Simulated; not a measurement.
## ZrPbO3 (model cell, started as cubic perovskite with Zr in the octahedra), mode at Γ of 100.6i cm⁻¹, pattern of space group no. 15: energy from the parent against largest atomic shift, fitted and tested on a withheld row

System: ZrPbO3 (model cell, started as cubic perovskite with Zr in the octahedra), mode at Γ of 100.6i cm⁻¹, pattern of space group no. 15, 2 Pb, 2 Zr and 6 O in the cell. Cell as run: a = 5.796, b = 5.796, c = 5.796 Å, angles 120.9, 120.9, 88.5°, 10 atoms. From the study “ZrPbO3 in I4/mcm, a phase reached by a soft mode: a soft mode frozen in”.

Method: DFT LDA, scalar-relativistic, plane waves, PAW; PAW set soft_1. Settings shared by all rows: cutoff 420 eV. Each path keeps the symmetry of its pattern, so a lower phase may lie along a pattern not tried. Spin-orbit coupling is left out, which can matter for the heavy elements here. The starting cell was built on a prototype and not taken from a measurement, so the phase need not exist.

The table, with one value held back:

```csv
largest atomic shift (Å),energy from the parent (meV/atom)
0,0.00
0.04,-0.18
0.08,-0.69
0.14,-1.87
0.22,?
0.32,-2.13
0.45,13.77
```

**Question.** What energy from the parent should the row at largest atomic shift = 0.22 Å hold? Fit a suitable law to the other rows.

**Law.** Measured from the parent, where it is zero, the energy is expanded in even powers of the amplitude, as for a mode whose two signs are alike. In symbols, E = c2 u² + c4 u⁴ + c6 u⁶, with energy from the parent in meV/atom.

**Fit.** Least squares on 5 rows gives c2 = -113.293, c4 = 911.414 and c6 = -79.693.

```
largest atomic shift (Å)  computed     fit  computed − fit
                    0.04     -0.18  -0.179          -0.001
                    0.08     -0.69  -0.688          -0.002
                    0.14     -1.87  -1.871           0.001
                    0.32     -2.13  -2.130           0.000
                    0.45     13.77  13.770           0.000
```

The quadratic term is negative, so the parent is unstable along this mode; the fit's minimum lies at u = 0.25 Å, 3.54 meV/atom down.

**Prediction.** At largest atomic shift = 0.22 Å the law predicts -3.357 meV/atom. The computed value is -3.35 meV/atom, within one unit of its last digit of the prediction. The row lies between fitted rows, so this is an interpolation. The miss is of the size of the rounding of the printed values.

Wall times in the study that this comes from, which may hold more runs than are used here (LDA, ZrPbO3, cutoff 420 eV), all on 4 threads of Arm Neoverse V1, shared host:

| run | atoms | k-mesh | q-mesh | runs | wall time |
| --- | --- | --- | --- | --- | --- |
| SCF | 5 | 4×4×4 | – | 1 | 0.86 s |
| cell relaxation | 5 | 8×8×8 | – | 2 | 3.1 to 9.2 s each |
| DFPT phonons | 5 | 8×8×8 | – | 1 | 78 s |
| cell relaxation | 5 | 12×12×12 | – | 1 | 7.1 s |
| DFPT phonons | 5 | 12×12×12 | – | 1 | 3.5 min |
| DFPT phonons | 5 | 12×12×12 | 4×4×4 | 1 | 40 min |
| SCF | 10 | 8×8×8 | – | 30 | 3.5 to 24 s each |
| cell relaxation | 10 | 8×8×8 | – | 5 | 17 s to 1.8 min each |
| DFPT phonons | 10 | 8×8×8 | – | 1 | 15 min |
| cell relaxation | 10 | 6×6×6 | – | 1 | 8.7 s |
| SCF | 20 | 6×6×6 | – | 8 | 17 to 19 s each |
| cell relaxation | 20 | 6×6×6 | – | 1 | 3.1 min |
| cell relaxation | 20 | 8×8×8 | – | 1 | 89 s |

[Logs are printed without paths, hosts, clocks, repeated set-up lines and the standing remarks that a program may print on its own settings, such as how far it seeks lower states.]

[Hosts, paths, dates, database ids (printed as entryN), source tags and the programs' standing remarks are cut or masked in the printed files.]
